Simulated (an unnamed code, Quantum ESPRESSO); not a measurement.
# STM maps of graphene, 3×3 cell, one C replaced by P, part 2 of 3

Aim: filled- and empty-state images of graphene, 3×3 cell, one C replaced by P in the Tersoff-Hamann picture.

Quantum ESPRESSO 7.5; plane-wave DFT, PBE, GBRV ultrasoft pseudopotentials; geometry and cross-check by the unnamed code with PAW datasets.

So far. Step 2 (Relaxation with the unnamed code): The relaxation lowers the energy by 234 meV an atom. Step 4 (Potential by pp.x): The vacuum is flat to 0.1 meV/Å, so its level is well defined. Inside the slab the curve depends on the local part of the pseudopotentials; only the vacuum level has a meaning of its own.

## Step 7: Image for the window 0 to 1 eV

Input file ildos1.in:

```
&inputpp
  prefix = 'nscf'
  outdir = './out'
  filplot = 'ildos1.dat'
  plot_num = 10
  emin = -0.3265
  emax = 0.6735
/
```

Command:

```sh
$ OMP_NUM_THREADS=1 mpirun -n 4 pp.x -in ildos1.in > ildos1.out
```

Read from the output:

```
corrugation, 0 to 1 eV, current set at 2.5 Å                                   : 0.8614 Å
corrugation, 0 to 1 eV, current set at 3.5 Å                                   : 1.294 Å
decay constant κ of the states from 0 to 1 eV (the density falls as exp(−2κz)) : 1.302 Å⁻¹
```

Window 0 to 1 eV. Table of planar mean of the window's density by height over the top atom:

| height over the top atom (Å) | planar mean of the window's density (e/Å³) |
| --- | --- |
| 1.50 | 0.00550 |
| 1.70 | 0.00299 |
| 1.90 | 0.00161 |
| 2.10 | 8.8e-4 |
| 2.30 | 4.8e-4 |
| 2.50 | 2.6e-4 |
| 2.70 | 1.5e-4 |
| 2.90 | 8.4e-5 |
| 3.10 | 4.9e-5 |
| 3.30 | 2.9e-5 |
| 3.50 | 1.7e-5 |
| 3.70 | 1.1e-5 |
| 3.90 | 6.7e-6 |
| 4.10 | 4.4e-6 |
| 4.30 | 3.0e-6 |
| 4.50 | 2.0e-6 |
| 4.70 | 1.3e-6 |
| 4.90 | 8.3e-7 |

Density over a1 and a2. Window 0 to 1 eV about the Fermi level; constant height, 2.5 Å over the top atom.

Values in units of 1e-3 e/Å³, 12 rows by 16 columns, each cell a mean:
```
0.4 0.5 0.5 0.5 0.4 0.4 0.3 0.2 0.2 0.2 0.2 0.2 0.2 0.2 0.3 0.4
0.2 0.2 0.2 0.2 0.2 0.2 0.2 0.2 0.2 0.1 0.2 0.2 0.2 0.2 0.2 0.2
0.1 0.1 0.1 0.1 0.2 0.2 0.2 0.2 0.1 0.1 0.2 0.2 0.2 0.2 0.2 0.1
0.2 0.1 0.1 0.2 0.2 0.2 0.2 0.2 0.1 0.2 0.2 0.2 0.2 0.2 0.1 0.2
0.2 0.1 0.1 0.2 0.2 0.2 0.2 0.2 0.2 0.2 0.2 0.2 0.2 0.1 0.2 0.2
0.2 0.1 0.1 0.2 0.2 0.2 0.2 0.2 0.2 0.2 0.2 0.1 0.1 0.2 0.2 0.2
0.2 0.1 0.1 0.1 0.2 0.3 0.3 0.2 0.2 0.1 0.1 0.1 0.2 0.2 0.3 0.2
0.2 0.1 0.1 0.2 0.3 0.4 0.4 0.2 0.1 0.1 0.2 0.2 0.2 0.2 0.2 0.2
0.1 0.1 0.2 0.4 0.7 0.7 0.5 0.2 0.1 0.1 0.2 0.2 0.1 0.1 0.2 0.2
0.1 0.3 0.6 0.9 1.1 0.9 0.5 0.2 0.1 0.1 0.1 0.1 0.1 0.1 0.1 0.1
0.3 0.6 1.0 1.3 1.2 0.8 0.5 0.2 0.2 0.2 0.2 0.2 0.2 0.2 0.2 0.2
0.5 0.8 1.0 1.0 0.9 0.6 0.4 0.2 0.2 0.2 0.2 0.2 0.2 0.2 0.2 0.3
```
Columns: a1 from 0 to 0.972; rows upwards: a2 from 0 to 0.972.

Tip height over the top atom over a1 and a2. Window 0 to 1 eV about the Fermi level; constant current, set by the mean density at 2.5 Å.

Ten even steps from '_' (2.24 Å) to '@' (3.09 Å), each cell a mean:
```
++********####********++++==----::::::::::::::::::::::::::::::::--====++
======================--------::::::::::..........::::::::::::::------==
::::::::::::::::::::::::::::::::::::::....____......::::::::::::::::::::
________________......::::::::::::....__________....::::::::::::......__
________________....::::::::::::....____________....::::::::::......____
____________......::::::::::::....____________....::::::::::......______
........__........::::::::::::......____......::::::::::::..............
......______......::::::::::::............::::::::::::........____......
....________......::::::::::::::::::::::::::::::::::....________....::::
....________......::::::::::::::::::::::::::::::......________....::::::
....________......::::::::::::::::::::::::::........________..::::::::::
....______............::::------::::::............____....::::::----::::
........________....::::--------::::......____..........::::::----::::::
......__________..::--==++++====::..__________......::::::::::::::::::::
....__________..--==++******++==::..________............................
..________..::==++**######**++==::..________..........__________........
______..::--++**##%%%%%%%%##**==::..__________....________________..____
____..--==**##%%@@@@@@@@%%##**==::..________......____________....______
..::==++##%%@@@@@@@@@@@@%%##**==::..______........................______
--++**##%%@@@@@@@@@@@@%%%%##++==::............::::::::::::............::
++**##%%%%@@@@@@@@@@%%%%##**++==::::....::::::::::::::::::::::....::--==
**####%%%%%%%%%%%%%%####**++==--::::::::::::::::::::::::::::::::::--==++
```
Columns: a1 from 0 to 0.972; rows upwards: a2 from 0 to 0.972.

Density over a1 and a2. Window 0 to 1 eV about the Fermi level; constant height, 3.5 Å over the top atom.

Ten even steps from '_' (0.20 × 1e-5 e/Å³) to '@' (9.46 × 1e-5 e/Å³), each cell a mean:
```
====++++++++++++++++====----::::........__..________..........::::::----
----------------------::::::::......____________________......::::::::--
::::........::::::::....::........______________________..........::::::
______________................__________________________..........__....
______________________......__________________________....______________
______________________......________________________....________________
________________________..________________________..____________________
______________________....____________________....______________________
________________________......____________....__________________________
______________________....................______________________________
______________________..................________________________________
____________________....::::::::::....__________________________________
__________________....::::::::::::....__________________________________
________________..::::----------::....__________________________________
____________....::--====++====--::..____________________________________
__________..::--==++++****++==--::..____________________________________
______....::==++**########++==--::..____________________________________
__....::--++**##%%%%%%%%##**==--::..____________________________________
..::--==++##%%@@@@@@@@%%##**==--::....________________________________..
--====**##%%@@@@@@@@%%%%##++==--::....______________________________..::
==++**####%%@@@@@@%%##****====--::....________________________......::--
==++****####%%######**++++==--::::..............................::::----
```
Columns: a1 from 0 to 0.972; rows upwards: a2 from 0 to 0.972.

Tip height over the top atom over a1 and a2. Window 0 to 1 eV about the Fermi level; constant current, set by the mean density at 3.5 Å.

Ten even steps from '0' (2.93 Å) to '9' (4.21 Å), each cell a mean:
```
787888888777766544333333333333455667
667777776666655443333222233334455666
554445455554444433222111222334444455
111111123333333322110011122333333322
000000011223333321100011233333221100
000000011223333221100112333332211000
111100112223332221111222333221110011
211100112233333322222333332211101112
221100112233333333333333322100012222
211000112223333333333322211000112222
221000111223344444333211110001222322
211101111234455554322101111112223222
221100012345666654321000112222323322
211100124566776654310001122222222222
110001255777777654200001122222222222
100013577888887754200001111111111111
001346788899887754200000111000011100
124678899999988754200000110000110000
456789999999987754210101111111111012
577899999999887654321212222222222345
788999999999887654332222323222233456
788899999888776654333333333333344667
```
Columns: a1 from 0 to 0.972; rows upwards: a2 from 0 to 0.972.

## Step 8: States from -0.4 to 0.4 eV

Input file ildos2.in:

```
&inputpp
  prefix = 'nscf'
  outdir = './out'
  filplot = 'ildos2.dat'
  plot_num = 10
  emin = -0.7265
  emax = 0.0735
/
```

Command:

```sh
$ OMP_NUM_THREADS=1 mpirun -n 4 pp.x -in ildos2.in > ildos2.out
```

Read from the output:

```
corrugation, -0.4 to 0.4 eV, current set at 2.5 Å                                   : 0.8878 Å
corrugation, -0.4 to 0.4 eV, current set at 3.5 Å                                   : 1.267 Å
decay constant κ of the states from -0.4 to 0.4 eV (the density falls as exp(−2κz)) : 1.352 Å⁻¹
```

Window -0.4 to 0.4 eV. Table of planar mean of the window's density by height over the top atom:

```csv
height over the top atom (Å),planar mean of the window's density (e/Å³)
1.50,0.00303
1.70,0.00164
1.90,8.8e-4
2.10,4.7e-4
2.30,2.5e-4
2.50,1.4e-4
2.70,7.6e-5
2.90,4.3e-5
3.10,2.4e-5
3.30,1.4e-5
3.50,8.3e-6
3.70,5.0e-6
3.90,3.1e-6
4.10,2.0e-6
4.30,1.3e-6
4.50,8.7e-7
4.70,5.5e-7
4.90,3.3e-7
```

Tip height over the top atom over a1 and a2. Window -0.4 to 0.4 eV about the Fermi level; constant current, set by the mean density at 2.5 Å.

Ten even steps from '_' (2.22 Å) to '@' (3.10 Å), each cell a mean:
```
==++******##******++++==--::::::::::::--------------------::::::::::----
----============----::::::::::::::----::::::::::::::------::::::::::::::
....::::::::::..........::::::------::::........::::::----::::::........
__........________....::::::----::::....______....::::----::::::....____
__......______......::::------::::..__________..::::------::::::....____
................::::::--------::....________..::::--------::::..........
................::::--------::::..........::::::--------::::............
......____......::::----------::::::::::::::----------::::....__........
::..________....::::------------------------------::::..________....::::
::..________....::::------------------------::::::....________..::::::::
::..________....::::::::::::::::::::::::::::::::....______....::--------
::..______..............::::::::::::..............____....::------------
::......................::::::::......................::::------------::
::........________..::--------::..________..........::::::--------::::::
........______..::--==++++++==--::..____..................::::::::......
............::--++****##****++==::....................__________........
........::--++**##%%%%%%####**==--................______________........
__....--==**##%%@@@@@@@@%%##**==::..______..........________..........__
..::--++**%%%%@@@@@@@@@@%%##++==::..____............................____
::==++##%%@@@@@@@@@@@@%%##**++--..____....::::::::::::::::::::......__..
==++####%%@@@@@@@@@@%%##**++==::......::::::--------------::::::......::
++**####%%%%%%%%%%%%##**++==--::..::::::------------------::::::..::::--
```
Columns: a1 from 0 to 0.972; rows upwards: a2 from 0 to 0.972.

(Continued in part 3 of 3.)

[Logs are printed without paths, hosts, clocks, repeated set-up lines and the standing remarks that a program may print on its own settings, such as how far it seeks lower states.]

[Hosts, paths, dates, database ids (printed as entryN), source tags and the programs' standing remarks are cut or masked in the printed files.]

[Maps of the electrostatic potential energy from the unnamed code leave out the sawtooth potential of an applied field or a dipole correction, so their vacuum need not be flat; planar profiles and work functions include it.]
